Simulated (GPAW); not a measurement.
# H-CC-Cl chair monolayer: work function by functional and basis, part 2 of 2

Wanted: work functions and dipole of H-CC-Cl chair monolayer, with the cost of each level. Where a layer proves gapped, the work function hangs on where the smearing puts the Fermi level, and the band edges take its place.

GPAW 26.7.0; GPAW, PAW setups; layer in a repeated cell with vacuum, relaxation of atoms and in-plane cell (the session's first sound run).

So far, upper work function (eV): step 3 (the slab's potential, PBE, GPAW) 1.17; step 4 (RPBE) 1.19; step 5 (GPAW, PAW setups) 1.84; step 6 (LDA) 1.33; step 7 (revPBE) 1.11.

## (8) Self-consistent run: xc = "vdW-DF2"

Level of this step: GPAW, PAW setups; slab in vacuum (GPAW).

The same geometry under vdW-DF2, to see how far the functional moves the levels against the vacuum (the van der Waals functionals take revPBE setups).

The input, run.py:

```python
import json
import numpy as np
from ase import Atoms
from gpaw import GPAW, PW

slab = Atoms(
    ['Cl', 'C', 'C', 'H'],
    positions=[
        [1.37973, 0.79659, 8.00000],
        [1.37973, 0.79659, 9.76633],
        [-0.00000, 1.59316, 10.23551],
        [-0.00000, 1.59316, 11.34178]],
    cell=[[2.75945, -0.0, 0.0], [-1.37973, 2.38975, 0.0], [0.0, 0.0, 19.3418]],
    pbc=[True, True, False])

slab.calc = GPAW(mode=PW(500), xc='vdW-DF2', kpts={'size': (12, 12, 1), 'gamma': True},
                 occupations={'name': 'fermi-dirac', 'width': 0.05}, nbands='160%',
                 convergence={'density': 1e-05}, maxiter=200,
                 poissonsolver={'dipolelayer': 'xy'},
                 symmetry={'tolerance': 1e-3}, txt='slab.txt')
result = {}
energy = slab.get_potential_energy()
fermi = slab.calc.get_fermi_level()
v = slab.calc.get_electrostatic_potential().mean((0, 1)) - fermi
n = slab.calc.get_pseudo_density().mean((0, 1))
L = slab.cell[2, 2]
z = np.arange(len(v)) * L / len(v)
low, high = slab.positions[:, 2].min(), slab.positions[:, 2].max()
below, above = np.interp([low - 5.8, high + 5.8], z, v)
slopes = [np.interp(x, z, np.gradient(v, z)) for x in (low - 5.8, high + 5.8)]
eps = np.array([[slab.calc.get_eigenvalues(k, s) for k in range(len(slab.calc.get_ibz_k_points()))]
                for s in range(slab.calc.get_number_of_spins())]) - fermi
top, bottom = eps[eps < 0].max(), eps[eps > 0].min()
dipole = slab.get_dipole_moment()[2]
print(f'energy {energy:.4f} eV, Fermi level {fermi:.4f} eV, dipole {dipole:.5f} e A')
print(f'potential 5.8 A off the faces, from the Fermi level: lower {below:.4f} eV, upper {above:.4f} eV')
print(f'slope of the potential there: lower {slopes[0]:.5f}, upper {slopes[1]:.5f} eV/A')
print(f'nearest levels on the mesh: {top:.4f} and {bottom:.4f} eV')
print('magnetic moment', round(slab.get_magnetic_moment(), 3))
result.update(energy=energy, fermi=fermi, dipole=dipole, below=below, above=above, slopes=slopes, edges=[top, bottom],
              z=z.tolist(), v=v.tolist(), n=n.tolist(), positions=slab.positions.tolist(),
              forces=slab.get_forces(apply_constraint=False).tolist(), moments=slab.get_magnetic_moments().tolist())
json.dump(result, open('result.json', 'w'))
```

Launch:

```sh
$ OMP_NUM_THREADS=1 OPENBLAS_NUM_THREADS=1 python run.py
```

What it wrote:

```text
energy -65.4047 eV, Fermi level 0.1246 eV, dipole 0.06361 e A
potential 5.8 A off the faces, from the Fermi level: lower 3.8470 eV, upper 2.0990 eV
slope of the potential there: lower -0.00425, upper 0.00730 eV/A
nearest levels on the mesh: -0.1045 and 0.0581 eV
magnetic moment 0.0
```

Run time: 3.7 min. Hardware: 1 thread of Arm Neoverse N1, shared host; peak memory 0.3 GiB.

This step gave:

* dipole along the normal: 0.06361 e·Å
* levels nearest the Fermi level on the mesh: -0.1045, 0.05814 eV from the Fermi level
* upper work function: 2.099 eV
* lower work function: 3.847 eV

The highest filled level lies 0.104 eV under the Fermi level, so the ionisation energy from the upper face is 2.099 + 0.104 = 2.203 eV, against 1.431 eV in the base run.

## (9) Real-space grid: mode = "fd"

A real-space grid is a second complete basis, so it checks the plane-wave result.

run.py, as its differences from that of step 8:

```diff
@@ -3,3 +3,3 @@
 from ase import Atoms
-from gpaw import GPAW, PW
+from gpaw import GPAW
 
@@ -15,3 +15,3 @@
 
-slab.calc = GPAW(mode=PW(500), xc='vdW-DF2', kpts={'size': (12, 12, 1), 'gamma': True},
+slab.calc = GPAW(mode='fd', h=0.18, xc='PBE', kpts={'size': (12, 12, 1), 'gamma': True},
                  occupations={'name': 'fermi-dirac', 'width': 0.05}, nbands='160%',
```

What it wrote:

```text
energy -21.7699 eV, Fermi level -2.2152 eV, dipole 0.07582 e A
potential 5.8 A off the faces, from the Fermi level: lower 3.2555 eV, upper 1.1749 eV
slope of the potential there: lower -0.00000, upper 0.00004 eV/A
nearest levels on the mesh: -0.2659 and 0.2277 eV
magnetic moment 0.0
```

Wall time 59 s (1 thread); peak memory 0.22 GiB.

Numbers from this step:

* dipole along the normal: 0.07582 e·Å
* levels nearest the Fermi level on the mesh: -0.2659, 0.2277 eV from the Fermi level
* upper work function: 1.175 eV
* lower work function: 3.255 eV
* upper ionisation energy: 1.441 eV

The highest filled level lies 0.266 eV under the Fermi level, so the ionisation energy from the upper face is 1.175 + 0.266 = 1.441 eV, against 1.431 eV in the base run.

## (10) Atomic orbitals: mode = "lcao"

Atom-centred orbitals end a few angstrom from the surface, which tests how much the density's tail matters.

run.py, as its differences from that of step 9:

```diff
@@ -15,4 +15,4 @@
 
-slab.calc = GPAW(mode='fd', h=0.18, xc='PBE', kpts={'size': (12, 12, 1), 'gamma': True},
-                 occupations={'name': 'fermi-dirac', 'width': 0.05}, nbands='160%',
+slab.calc = GPAW(mode='lcao', basis='dzp', h=0.18, xc='PBE', kpts={'size': (12, 12, 1), 'gamma': True},
+                 occupations={'name': 'fermi-dirac', 'width': 0.05}, nbands='120%',
                  convergence={'density': 1e-05}, maxiter=200,
```

What it wrote:

```text
energy -21.0492 eV, Fermi level -1.2854 eV, dipole 0.07191 e A
potential 5.8 A off the faces, from the Fermi level: lower 2.2721 eV, upper 0.2987 eV
slope of the potential there: lower -0.00000, upper -0.00000 eV/A
nearest levels on the mesh: -0.9586 and 0.8939 eV
magnetic moment 0.0
```

Wall time 41 s (1 thread); peak memory 0.17 GiB.

This step gave:

```
dipole along the normal                    : 0.07191 e·Å
levels nearest the Fermi level on the mesh : -0.9586, 0.8939 eV from the Fermi level
upper work function                        : 0.2987 eV
lower work function                        : 2.272 eV
upper ionisation energy                    : 1.257 eV
```

Table of electrostatic potential energy of an electron (without an applied field's), less the Fermi level, planar mean by z:

| z (Å) | electrostatic potential energy of an electron (without an applied field's), less the Fermi level, planar mean (eV) |
| --- | --- |
| 0.0 | 1.29 |
| 0.5 | 2.27 |
| 1.0 | 2.27 |
| 1.5 | 2.27 |
| 2.0 | 2.27 |
| 2.5 | 2.27 |
| 3.0 | 2.27 |
| 3.5 | 2.27 |
| 4.0 | 2.27 |
| 4.5 | 2.27 |
| 5.0 | 2.27 |
| 5.5 | 2.27 |
| 6.0 | 2.26 |
| 6.5 | 2.12 |
| 7.0 | 0.777 |
| 7.5 | -7.79 |
| 8.0 | -26.5 |
| 8.5 | -9.04 |
| 9.0 | -2.73 |
| 9.5 | -12.3 |
| 10.0 | -22.1 |
| 10.5 | -12.2 |
| 11.0 | -2.60 |
| 11.5 | -2.45 |
| 12.0 | -0.220 |
| 12.5 | 0.218 |
| 13.0 | 0.290 |
| 13.5 | 0.298 |
| 14.0 | 0.299 |
| 14.5 | 0.299 |
| 15.0 | 0.299 |
| 15.5 | 0.299 |
| 16.0 | 0.299 |
| 16.5 | 0.299 |
| 17.0 | 0.299 |
| 17.5 | 0.299 |
| 18.0 | 0.299 |
| 18.5 | 0.299 |
| 19.0 | 0.299 |

The highest filled level lies 0.959 eV under the Fermi level, so the ionisation energy from the upper face is 0.2987 + 0.959 = 1.257 eV, against 1.431 eV in the base run.

## (11) The ladder

Times are for 1 thread of Arm Neoverse N1, shared host. The series side by side:

| no. | run | upper work function (eV) | lower work function (eV) | time | memory (GiB) |
| --- | --- | --- | --- | --- | --- |
| 1 | pw | 1.169 | 3.256 | 29 s | 0.18 |
| 2 | RPBE | 1.188 | 3.238 | 30 s | 0.18 |
| 3 | optPBE vdW | 1.838 | 3.642 | 46 s | 0.3 |
| 4 | LDA | 1.325 | 3.457 | 28 s | 0.17 |
| 5 | revPBE | 1.112 | 3.198 | 31 s | 0.18 |
| 6 | vdW DF2 | 2.099 | 3.847 | 3.7 min | 0.3 |
| 7 | fd | 1.175 | 3.255 | 59 s | 0.22 |
| 8 | lcao | 0.2987 | 2.272 | 41 s | 0.17 |

## (12) Side by side

Results and costs are gathered.

This step: comparison of work functions, dipole and cost (GPAW 26.7.0).

Ladder, by row:

| step | code | work function, upper (eV) | work function, lower (eV) | dipole (e Å) | wall time (s) | peak memory (GiB) | threads |
| --- | --- | --- | --- | --- | --- | --- | --- |
| pw | GPAW | 1.169 | 3.256 | 0.07605 | 28.97 | 0.18 | 1 |
| RPBE | GPAW | 1.188 | 3.238 | 0.07467 | 29.85 | 0.18 | 1 |
| optPBE-vdW | GPAW | 1.838 | 3.642 | 0.0657 | 45.78 | 0.3 | 1 |
| LDA | GPAW | 1.325 | 3.457 | 0.07768 | 27.95 | 0.17 | 1 |
| revPBE | GPAW | 1.112 | 3.198 | 0.076 | 30.88 | 0.18 | 1 |
| vdW-DF2 | GPAW | 2.099 | 3.847 | 0.06361 | 222.9 | 0.3 | 1 |
| fd | GPAW | 1.175 | 3.255 | 0.07582 | 58.51 | 0.22 | 1 |
| lcao | GPAW | 0.2987 | 2.272 | 0.07191 | 41.24 | 0.17 | 1 |

## (13) A changed run

One more run, with changed settings.

This step: GPAW, PAW setups; slab in vacuum (GPAW 26.7.0).

run.py, as its differences from that of step 10:

```diff
@@ -3,3 +3,3 @@
 from ase import Atoms
-from gpaw import GPAW
+from gpaw import GPAW, PW
 
@@ -15,5 +15,5 @@
 
-slab.calc = GPAW(mode='lcao', basis='dzp', h=0.18, xc='PBE', kpts={'size': (12, 12, 1), 'gamma': True},
-                 occupations={'name': 'fermi-dirac', 'width': 0.05}, nbands='120%',
-                 convergence={'density': 1e-05}, maxiter=200,
+slab.calc = GPAW(mode=PW(500), xc='PBE', kpts={'size': (12, 12, 1), 'gamma': True},
+                 occupations={'name': 'fermi-dirac', 'width': 2.0}, nbands='160%',
+                 convergence={'density': 1e-05}, maxiter=100,
                  poissonsolver={'dipolelayer': 'xy'},
```

What it wrote:

```text
energy -20.7791 eV, Fermi level -2.1934 eV, dipole 0.01443 e A
potential 5.8 A off the faces, from the Fermi level: lower 6.5836 eV, upper 6.2116 eV
slope of the potential there: lower -0.06002, upper 0.02270 eV/A
nearest levels on the mesh: -0.9558 and 2.0337 eV
magnetic moment 0.0
```

Elapsed: 85 s, on 1 thread; peak memory 0.18 GiB.

The run finished. A setting was moved off its sound value on purpose, so it serves as a test and not as the result.

The fault put into the input: a smearing of electronvolts (width = 2.0).

The two runs compared:

| quantity | this run | sound run | difference |
| --- | --- | --- | --- |
| dipole along the normal (e·Å) | 0.014426 | 0.076050 | -0.0616 |

One result that differs is the dipole along the normal, 0.0144 e·Å against 0.0761 e·Å.

## (14) What came out

```
work function, upper and lower face (Fermi level placed in the gap by the smearing) : 1.169 and 3.256 eV
ionisation energy from the upper face (highest filled level on the mesh)            : 1.43 eV
electron affinity from the upper face (lowest empty Kohn-Sham level on the mesh)    : 0.946 eV
dipole along the normal                                                             : 0.0761 e Å
```

With plane waves and PBE the ionisation energy from the upper face is 1.43 eV and the Kohn-Sham electron affinity 0.946 eV. The two faces differ by 2.1 eV, the step that the slab's dipole makes (e p/(ε0 A) gives 2.1 eV), so the dipole layer is needed. The levels nearest the Fermi level on the mesh lie 0.485 eV apart, so the slab is gapped there: the smearing puts the Fermi level inside the gap, and from either face the ionisation energy is the work function plus 0.26 eV. Both are Kohn-Sham levels on the mesh, and semilocal gaps are too small, so the affinity tends to come out too large and the ionisation energy too small. Work functions of a gapped slab move with the place of the Fermi level in the gap; over the runs without a planted fault the highest filled level on the mesh lies 1.26 (lcao) to 2.20 eV (vdW-DF2) under the upper vacuum level. The starting lattice was a guess from atomic radii; the relaxation moved it by 10 %. The relaxation of atoms and cell ran in a fully periodic cell without the dipole layer, so the atoms of this polar layer felt a small spurious field. The layer's cell and atoms come from the relaxation; spin-orbit coupling and temperature are left out.

[Logs are printed without paths, hosts, clocks, repeated set-up lines and the standing remarks that a program may print on its own settings, such as how far it seeks lower states.]

[Hosts, paths, dates, database ids (printed as entryN), source tags and the programs' standing remarks are cut or masked in the printed files.]
